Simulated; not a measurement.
# Gaps and forces of random alloy of the diamond Si-Ge line, x = 0.25 (64 atoms) up the ladder of functionals, part 3 of 3

Wanted: a ladder of functionals for random alloy of the diamond Si-Ge line, x = 0.25 (64 atoms) at one geometry.

Kohn-Sham DFT, PBE, PAW (set soft_2), plane waves.

The cell: 48 Si and 16 Ge. The host structure and its lattice constant were typed by rule, without a check against the phase diagram. Sampling is at Γ alone, for a cell whose shortest periodic width is 11 Å.

So far. Step 7 (Functional PBE0): Forces differ from the reference by 27 meV/Å r.m.s., 7.3 % of their size; the pressure by -2.0 GPa and the gap by +1.3 eV. It took 1.7 min and 26 cycles; the reference's time can't be set against it, since the two runs asked for unlike analyses. Step 8 (Functional PBEsol): Forces differ from the reference by 30 meV/Å r.m.s., 8.3 % of their size; the pressure by -2.1 GPa and the gap by -0.11 eV.

## (9) Functional B3LYP

B3LYP mixes in a fifth of exact exchange at all ranges, with LYP correlation.

This step: Kohn-Sham DFT, B3LYP, PAW (set soft_2), plane waves.

Input file input.yaml:

```yaml
crystal:
  lattice:
    - [11.0835, 0.0, 0.0]
    - [0.0, 11.0835, 0.0]
    - [0.0, 0.0, 11.0835]
  atoms:
    [... the 64 atom lines of step 2 ...]
kpoints:
  mp_grid: { grid: [1, 1, 1] }
hamiltonian:
  xc: b3lyp
scf:
  occupations: { method: fixed }
output:
  forces: true
  stress: true
  populations: true
  dos:
    method: { smearing: { sigma: 0.08 } }
    de: 0.1
    projected: { site_lists: { Ge: [Ge], Si: [Si] } }
  eigenvalues: true
```

Command:

```sh
> dft run input.yaml --threads 8 --pin off --max-ram 15872MiB --backend cpu --events-out ev --progress --plain --runs-dir out
```

Numbers of over 12 decimals in the logs are rounded to 6 here.

Output:

```text
[...]
Crystal: 64 atoms, lattice volume = 1361.541 Å³
Basis set: ecut = 420 eV, 26745 PW (Γ), exchange–correlation on 150×150×150 points (8 copies of the dense FFT grid, shifted against one another)
Bands: 272, of which v1, the nominal top of the filled ones, is band 208 counted from 1 (207 counted from 0)
Symmetry: 1 space group operations
[...]
k-points: 1
[...]
SCF iter   1: F=—  HF=-99515.769732 eV  |F-HF|=—  |Δ(HF+E_count)|=         —  Δρ=6.75e-3  dr2=1.04e0  ethr=1.77e-3  ⟨swp⟩=18.0  Hψ=1490  notcnv=0
[...]
SCF iter   7: F=—  HF=-99515.344060 eV  |F-HF|=—  |Δ(HF+E_count)|=   5.46e-5  Δρ=4.40e-5  dr2=8.48e-5  ethr=2.74e-8  ⟨swp⟩=5.0  Hψ=750  notcnv=0
SCF iter   8: F=-99515.344064 eV  HF=-99515.344062 eV  |F-HF|=1.67e-6  |Δ(HF+E_count)|=   1.98e-6  Δρ=1.56e-5  dr2=2.41e-6  ethr=2.04e-8  ⟨swp⟩=3.0  Hψ=639  notcnv=0
SCF 1 stopped early in 8 iterations: F = -99515.344064 eV  dr2 = 2.41e-6
[...]
Frozen-core exchange: fock
SCF iter   1: F=—  HF=-99574.979661 eV  |F-HF|=—  |Δ(HF+E_count)|=         —  Δρ=5.38e-3  dr2=1.69e-1  ethr=5.80e-9  ⟨swp⟩=12.0  Hψ=2164  notcnv=0
[...]
SCF iter   7: F=—  HF=-99575.000365 eV  |F-HF|=—  |Δ(HF+E_count)|=   3.44e-3  Δρ=1.16e-4  dr2=2.31e-4  ethr=5.80e-9  ⟨swp⟩=6.0  Hψ=1155  notcnv=0
SCF iter   8: F=-99575.000312 eV  HF=-99575.000317 eV  |F-HF|=4.96e-6  |Δ(HF+E_count)|=   4.75e-5  Δρ=2.67e-5  dr2=1.84e-5  ethr=5.80e-9  ⟨swp⟩=4.0  Hψ=856  notcnv=0
SCF 2 stopped early in 8 iterations: F = -99575.000312 eV  dr2 = 1.84e-5
[...]
hybrid outer 1: dexx = +1.430e-1 eV, tail = 2.02e-4 eV
Frozen-core exchange: fock
SCF iter   1: F=—  HF=-99575.001250 eV  |F-HF|=—  |Δ(HF+E_count)|=         —  Δρ=3.00e-5  dr2=1.46e-5  ethr=2.42e-7  ⟨swp⟩=4.0  Hψ=629  notcnv=0
[...]
SCF iter   6: F=—  HF=-99575.001257 eV  |F-HF|=—  |Δ(HF+E_count)|=   2.21e-7  Δρ=8.77e-7  dr2=1.67e-8  ethr=6.52e-12  ⟨swp⟩=6.0  Hψ=909  notcnv=0  defer=18
SCF iter   7: F=-99575.001257 eV  HF=-99575.001257 eV  |F-HF|=9.75e-10  |Δ(HF+E_count)|=   6.24e-9  Δρ=2.53e-7  dr2=3.16e-9  ethr=3.74e-12  ⟨swp⟩=5.0  Hψ=819  notcnv=0
SCF 3 converged in 7 iterations: F = -99575.001257 eV  dr2 = 3.16e-9
[...]
Free energy (F): -99575.001257 eV
Frozen-core exchange: fock
[...]
Internal energy: -99575.001257 eV  (E = F + TS)
E sigma→0 (E₀):  -99575.001257 eV
Fermi energy:    6.249503 eV
[...]
Σ components = -99575.001257   (vs F -99575.001257, Δ=0.00e0)
--- Forces (eV/Å), atoms counted from 1 ---
  atom   1  Si     0.29258492    -0.66735291     0.77220748
  atom   2  Ge    -0.05593652    -0.13466156    -0.28859196
  atom   3  Ge    -0.39025288     0.64553634     0.29530110
  atom   4  Si    -0.25859755     0.07173253    -0.60632896
[...]
atom  64  Si     0.04476792    -0.70501414    -0.40763333
  max |Σ_I F_I| component: 5.84e-5 eV/Å
--- Stress (GPa, compression-positive) ---
        0.904008      -0.160818       0.054393
       -0.160818       0.906679       0.004985
        0.054393       0.004985       0.907276
  P = ⅓ Tr σ = 0.9060 GPa (9.060 kbar)
--- Band table (eV) ---
[...]
--- Löwdin populations: 64 sites ---
  site symbol       q [e]
     0     Si      3.9099
     1     Ge     14.0314
     2     Ge     14.0385
[...]
63     Si      3.9433
  spilling = 0.005668 (of n_electrons = 416.000000)
```

Wall time 90 s (8 threads of AMD EPYC 7B13 (Zen 3), shared host); peak memory 3.4 GiB; 11 min of CPU time.

Forces differ from the reference by 23 meV/Å r.m.s., 6.2 % of their size; the pressure by +0.59 GPa and the gap by +1.2 eV. It took 90 s and 23 cycles; the reference's time can't be set against it, since the two runs asked for unlike analyses.

## (10) A run with a doubtful setting

The input is spoilt on purpose; the run shows how that looks.

This step: Kohn-Sham DFT, PBE, PAW (set soft_2), plane waves.

input.yaml, the sections that differ from step 9:

```yaml
hamiltonian:
  xc: pbe
scf:
  occupations: { method: fixed }
  max_iter: 75
output:
  forces: true
magnetization:
  spin_polarized: 2.5
# crystal, kpoints: as in step 9
```

Output:

```text
Error: YAML parse error: error: line 81 column 19: invalid boolean (strict mode expects true/false)
  --> <input>:81:19
   |
79 |   forces: true
80 | magnetization:
81 |   spin_polarized: 2.5
   |                   ^ invalid boolean (strict mode expects true/false)
```

Wall time 0.03 s (8 threads); peak memory 0.029 GiB.

The run ended with an error.

The program's message: “Error: YAML parse error: error: line 81 column 19: invalid boolean (strict mode expects true/false)”

The fault in the input: a value that the key doesn't take (magnetization.spin_polarized = 2.5). The fix is to take out magnetization.spin_polarized.

## (11) What each setting buys

Differences are against the plane-wave reference (Kohn-Sham DFT, PBE, PAW (set soft_2), plane waves), whose r.m.s. force component is 0.364 eV/Å. Times are for 8 threads of AMD EPYC 7B13 (Zen 3), shared host. The reference's time includes grids, which some other runs skip.

```tsv
run	Δ force, r.m.s. (meV/Å)	share of r.m.s. force (%)	Δ pressure (GPa)	Δ gap (eV)	cycles	time	host memory (GiB)
reference	-	-	-	-	8	7.1 s	1.5
functional HSE06	24.6	6.77	-1.84	0.619	24	94 s	3.4
functional r2SCAN (500 eV)	30.7	8.44	-1.83	0.200	8	16 s	3.2
functional LDA	47.7	13.1	-3.80	-0.122	8	6.5 s	1.4
functional HSE06, support functions	24.5	6.73	-1.84	0.619	11	6.3 min	9.9
functional PBE0	26.5	7.30	-2.04	1.30	26	1.7 min	3.4
functional PBEsol	30.3	8.33	-2.11	-0.113	7	6.4 s	1.5
functional B3LYP	22.7	6.25	0.591	1.23	23	90 s	3.4
```

## (12) What the reference run shows

The comparisons rest on this run, so its electronic structure is set out here.

Length of the force by element:

```tsv
element	coordination	atoms	mean length of the force (eV/Å)	spread	least	most
Ge	all	16	0.612	0.246	0.236	1.02
Si	all	48	0.584	0.208	0.215	1.08
```

Löwdin charges by element (they lack the spilled electrons, 0.032 e an atom on average):

```tsv
element	coordination	atoms	mean charge (e)	spread	least	most
Ge	all	16	-0.0258	0.0183	-0.0518	0.0115
Si	all	48	0.051	0.0194	0.0243	0.0906
```

Charge against the make-up of the first shell:

```tsv
Si neighbours of Ge	atoms	mean charge (e)
1	1	0.011
2	4	-0.005
3	7	-0.031
4	4	-0.048
```

Density of states as counts of states in windows of 1 eV (from the Fermi level), total and the larger projections:

```tsv
from (eV)	to (eV)	total	Si p	Si s	Ge p	Ge s
-10	-9	15.0	2.9	9.9	1.0	1.1
-9	-8	16.1	4.3	5.9	1.7	4.1
-8	-7	26.0	8.9	12.6	2.8	1.5
-7	-6	2.8	1.3	0.7	0.5	0.3
-6	-5	23.1	9.2	8.6	3.0	2.1
-5	-4	2.7	1.2	0.7	0.4	0.4
-4	-3	58.4	39.0	5.1	12.7	1.2
-3	-2	18.9	14.3	0.0	4.4	0.0
-2	-1	56.0	41.3	0.0	14.0	0.0
-1	0	5.2	3.6	0.0	1.4	0.0
0	1	20.4	8.8	4.7	2.3	2.2
1	2	13.6	5.3	4.5	1.8	1.2
2	3	37.9	18.2	6.6	5.1	2.0
3	4	21.0	10.8	1.3	3.2	0.2
```

The curve was stored every 0.10 eV, coarse against its broadening of 0.08 eV, so these counts are rough.

With fixed occupations the program's Fermi level is the highest filled level.

Between -25 and -10 eV lie 191 more states.

The levels nearest the highest filled one (over half full), pooled over k-points and spins:

```tsv
level less the highest filled one (eV)	occupation
-1.22	2
-1.20	2
-1.18	2
-0.0612	2
-0.0276	2
0	2
0.616	0
0.674	0
0.683	0
0.709	0
0.715	0
0.753	0
```

Valence density in the ac plane at fractional y = 0.001, with atoms of Si and Ge within 0.2 Å of it. It is the smooth field of the valence electrons, not physical close to the nuclei.

Values in e/Å³, 13 rows by 16 columns, each cell a mean:
```
 0  0  0  0  0  0  0  3  6  0  0  0  0  0  0  0
 0  0  0  0  0  0  0  0  0  0  0  0  0  0  0  0
 0  0  0  0  0  0  0  0  0  0  0  3  6  0  0  0
 0  0  0  0  0  0  0  0  0  0  0  7 13  1  0  0
 0  0  0  0  0  0  0  0  0  0  0  0  0  0  0  0
 0  0  0  0  0  0  0  1  2  0  0  0  0  0  0  0
 0  0  0  0  0  0  0  9 16  1  0  0  0  0  0  0
 0  0  0  0  0  0  0  1  1  0  0  0  0  0  0  0
 0  0  0  0  0  0  0  0  0  0  0  0  0  0  0  0
 0  0  0  0  0  0  0  0  0  0  0  0  0  0  0  0
 0  0  0  0  0  0  0  0  0  0  0  0  0  0  0  0
 0  0  0  0  0  0  0  0  0  0  0  0  0  0  0  0
 0  0  0  0  0  0  0  6 14  1  0  0  0  0  0  0
```
Columns run along a (11.1 Å), rows up along c (11.1 Å). Atoms in or near the plane, at fractional coordinates: Si at (0.00, 0.00), Si at (0.25, 0.25), Si at (0.00, 0.50), Si at (0.25, 0.75), Ge at (0.50, 0.00), Si at (0.75, 0.25), Ge at (0.50, 0.50), Ge at (0.75, 0.75).

Electrostatic potential energy in the ac plane at fractional y = 0.001, with atoms of Si and Ge within 0.2 Å of it. With pseudopotentials it is smooth inside the atoms' cores, unlike the true potential.

Ten even steps from '_' (-47 eV) to '@' (10 eV), each cell a mean:
```
__..**@@@@@@@@@@@@@@@@@@@@**==::--==##@@@@@@@@@@@@@@@@@@%%==__
++**%%@@@@@@@@@@@@@@@@@@@@%%##****##@@@@@@@@@@@@@@@@@@@@@@##++
@@@@@@@@@@@@@@@@@@@@@@@@@@@@@@@@@@@@@@@@@@@@@@@@@@@@@@@@@@@@@@
@@@@@@@@@@@@%%%%%%%%@@@@@@@@@@@@@@@@@@@@@@@@%%%%%%@@@@@@@@@@@@
@@@@@@@@@@%%++----++%%@@@@@@@@@@@@@@@@@@@@##======##@@@@@@@@@@
@@@@@@@@@@##::____..##@@@@@@@@@@@@@@@@@@%%==::..::++%%@@@@@@@@
@@@@@@@@@@##--____::##@@@@@@@@@@@@@@@@@@%%++--::--++%%@@@@@@@@
@@@@@@@@@@%%##++++##%%@@@@@@@@@@@@@@@@@@@@%%**++**%%@@@@@@@@@@
@@@@@@@@@@@@@@@@@@@@@@@@@@@@@@@@@@@@@@@@@@@@@@@@@@@@@@@@@@@@@@
%%%%@@@@@@@@@@@@@@@@@@@@@@@@%%%%%%@@@@@@@@@@@@@@@@@@@@@@@@@@%%
::++##@@@@@@@@@@@@@@@@@@@@##++====**%%@@@@@@@@@@@@@@@@@@%%**--
__..**%%@@@@@@@@@@@@@@@@%%++--..::==##@@@@@@@@@@@@@@@@@@%%--__
__::**@@@@@@@@@@@@@@@@@@%%**--::::++%%@@@@@@@@@@@@@@@@@@%%==__
++##%%@@@@@@@@@@@@@@@@@@@@%%**++**##@@@@@@@@@@@@@@@@@@@@@@##**
@@@@@@@@@@@@@@@@@@@@@@@@@@@@@@@@@@@@@@@@@@@@@@@@@@@@@@@@@@@@@@
@@@@@@@@@@@@%%%%%%%%@@@@@@@@@@@@@@@@@@@@@@@@%%%%%%@@@@@@@@@@@@
@@@@@@@@@@%%++--::++%%@@@@@@@@@@@@@@@@@@@@##==::==##@@@@@@@@@@
@@@@@@@@@@##::____..##@@@@@@@@@@@@@@@@@@%%==______==%%@@@@@@@@
@@@@@@@@@@##--____--##@@@@@@@@@@@@@@@@@@%%++..__..++%%@@@@@@@@
@@@@@@@@@@%%##**++##%%@@@@@@@@@@@@@@@@@@@@%%**++**%%@@@@@@@@@@
@@@@@@@@@@@@@@@@@@@@@@@@@@@@@@@@@@@@@@@@@@@@@@@@@@@@@@@@@@@@@@
%%%%@@@@@@@@@@@@@@@@@@@@@@@@%%##%%%%@@@@@@@@@@@@@@@@@@@@@@@@%%
--++%%@@@@@@@@@@@@@@@@@@@@##++--==**%%@@@@@@@@@@@@@@@@@@%%##==
__..**%%@@@@@@@@@@@@@@@@%%**--..::==##@@@@@@@@@@@@@@@@@@%%--__
```
Columns run along a (11.1 Å; values clipped at the 3rd and 97th percentile), rows up along c (11.1 Å). Atoms in or near the plane, at fractional coordinates: Si at (0.00, 0.00), Si at (0.25, 0.25), Si at (0.00, 0.50), Si at (0.25, 0.75), Ge at (0.50, 0.00), Si at (0.75, 0.25), Ge at (0.50, 0.50), Ge at (0.75, 0.75).

Mean Löwdin charges: Ge -0.03, Si +0.05 e (they miss 0.49 % of the electrons, so they add up to more than the cell's charge). Charges this small depend on the projection, at times even in sign. The charge on Ge changes by -0.021 e for each Si neighbour that takes the place of another kind, on average. The largest share in the top eV of filled states is Si p (72 % of the projected weight), and in the lowest eV of empty states Si p (46 % of the projected weight).

## (13) Structure statistics

Bonds and neighbours are counted at the geometry of the runs.

Density 3.06 g/cm³, 21.27 Å³ an atom.

g(r), total and by pair (bins of 0.1 Å):

```tsv
r (Å)	total	Si-Si	Si-Ge	Ge-Ge
2.25	0.00	0.00	0.00	0.00
2.35	5.75	6.19	5.28	4.50
2.45	6.01	5.75	5.97	8.64
2.55	0.00	0.00	0.00	0.00
2.65	0.00	0.00	0.00	0.00
2.75	0.00	0.00	0.00	0.00
2.85	0.00	0.00	0.00	0.00
2.95	0.00	0.00	0.00	0.00
3.05	0.00	0.00	0.00	0.00
3.15	0.00	0.00	0.00	0.00
3.25	0.00	0.00	0.00	0.00
3.35	0.00	0.00	0.00	0.00
3.45	0.00	0.00	0.00	0.00
3.55	0.00	0.00	0.00	0.00
3.65	0.00	0.00	0.00	0.00
3.75	0.00	0.00	0.00	0.00
3.85	3.57	3.70	3.86	0.56
3.95	9.60	9.59	9.03	13.10
4.05	0.07	0.00	0.17	0.00
4.15	0.00	0.00	0.00	0.00
4.25	0.00	0.00	0.00	0.00
4.35	0.00	0.00	0.00	0.00
4.45	0.08	0.09	0.07	0.00
4.55	5.50	5.36	5.61	6.07
4.65	4.05	4.34	3.42	5.14
4.75	0.00	0.00	0.00	0.00
4.85	0.00	0.00	0.00	0.00
4.95	0.00	0.00	0.00	0.00
5.05	0.00	0.00	0.00	0.00
5.15	0.00	0.00	0.00	0.00
5.25	0.00	0.00	0.00	0.00
5.35	0.00	0.00	0.00	0.00
5.45	0.30	0.25	0.42	0.00
5.55	2.89	2.82	3.12	2.20
5.65	0.12	0.12	0.13	0.00
5.75	0.00	0.00	0.00	0.00
5.85	0.00	0.00	0.00	0.00
5.95	0.47	0.50	0.43	0.47
6.05	4.93	4.77	5.30	4.16
6.15	0.17	0.20	0.15	0.00
6.25	0.00	0.00	0.00	0.00
6.35	0.00	0.00	0.00	0.00
6.45	0.00	0.00	0.00	0.00
6.55	0.00	0.00	0.00	0.00
```

Bonds by pair of elements; cutoffs follow the first minimum of g(r), held within bounds set by covalent radii, and pairs that aren't listed don't count as bonded:

```tsv
pair A-B	cutoff (Å)	bonds	mean length (Å)	spread (Å)	shortest (Å)	B about A	A about B
Si-Si	2.83	73	2.40	0.028	2.32	3.04	3.04
Si-Ge	2.83	46	2.40	0.029	2.33	0.958	2.88
Ge-Ge	2.83	9	2.41	0.024	2.37	1.12	1.12
```

How many atoms have how many bonded neighbours:

```tsv
element	mean	4
Ge	4	16
Si	4	48
```

Rings of the network by King's shortest-path rule, up to 12 atoms, one path for each pair of neighbours; H, halogens, alkali and alkaline-earth atoms are left out, and the last column divides by all other atoms, bonded or not:

```tsv
ring size (atoms)	rings	per network atom
6	128	2
```

For some of the pairs, g(r) has its first main peak near 2.40 Å (Si-Si), 2.40 Å (Si-Ge) and 2.41 Å (Ge-Ge). With the cutoffs above, all Ge atoms have 4 and all Si atoms have 4 bonded neighbours. All rings counted have 6 atoms.

The surroundings of Si40, which bears the longest force, nearest first, numbered as they follow in the input and with coordinates relative to it.

```tsv
atom	x	y	z	distance (Å)	bonds	Löwdin charge (e)	Fx	Fy	Fz (eV/Å)
Si40	0.00	0.00	0.00	0.00	4	0.07	-0.48	-0.85	0.46
Ge17	1.39	1.34	-1.34	2.34	4	-0.05	0.22	0.24	-0.30
Si53	-1.34	1.33	1.45	2.38	4	0.06	0.16	0.60	-0.83
Si39	-1.37	-1.45	-1.37	2.42	4	0.04	-0.36	0.42	0.35
Ge3	1.41	-1.46	1.39	2.47	4	-0.03	-0.37	0.62	0.28
Si62	0.03	2.74	-2.73	3.86	4	0.06	-0.31	-0.02	-0.40
Si18	2.78	2.71	0.03	3.89	4	0.08	-0.03	0.56	0.17
Si50	-2.76	2.73	0.04	3.89	4	0.03	0.55	-0.12	0.31
```

The column of bonds counts only the pairs Si-Si within 2.83 Å, Si-Ge within 2.83 Å, Ge-Ge within 2.83 Å; other neighbours, such as metal atoms beside each other in a compound, aren't counted, and periodic images can show an atom twice.

## (14) Summary of results

```yaml
free_energy_per_atom: -1550.4675 eV/atom
density: 3.061 g/cm³
pressure: 0.3152 GPa
r_m_s_force_component: 0.3637 eV/Å
spacing_of_highest_filled_and_lowest_empty_level: 0.6161 eV
wall_time_of_the_8_dft_runs: 12 min
```

**Reading.** In order of size, the gap is 0.494 eV (LDA), 0.503 eV (PBEsol), 0.616 eV (PBE), 0.817 eV (r2SCAN), 1.23 eV (HSE06), 1.84 eV (B3LYP) and 1.91 eV (PBE0). Among the changes of functional, dispersion, potentials or spin set against this reference that can be judged, functional LDA moves the forces most, by 48 meV/Å r.m.s. (13 %). Left aside here: functional HSE06, support functions (24 meV/Å). The gap changes by +0.62 eV with HSE06.

Between filled and empty levels lie 0.616 eV at Γ alone; the mesh holds the band edges only if they fold onto it, so the gap at this level can be narrower or closed, while semilocal functionals tend to narrow gaps against experiment. With the cutoffs above, all Ge atoms have 4 and all Si atoms have 4 bonded neighbours.

What to keep in mind: The geometry was built by rule, was displaced at random and isn't relaxed at this level: its force components are 0.36 eV/Å r.m.s.

[Logs are printed without paths, hosts, clocks, repeated set-up lines and the standing remarks that a program may print on its own settings, such as how far it seeks lower states.]

[Hosts, paths, dates, database ids (printed as entryN), source tags and the programs' standing remarks are cut or masked in the printed files.]
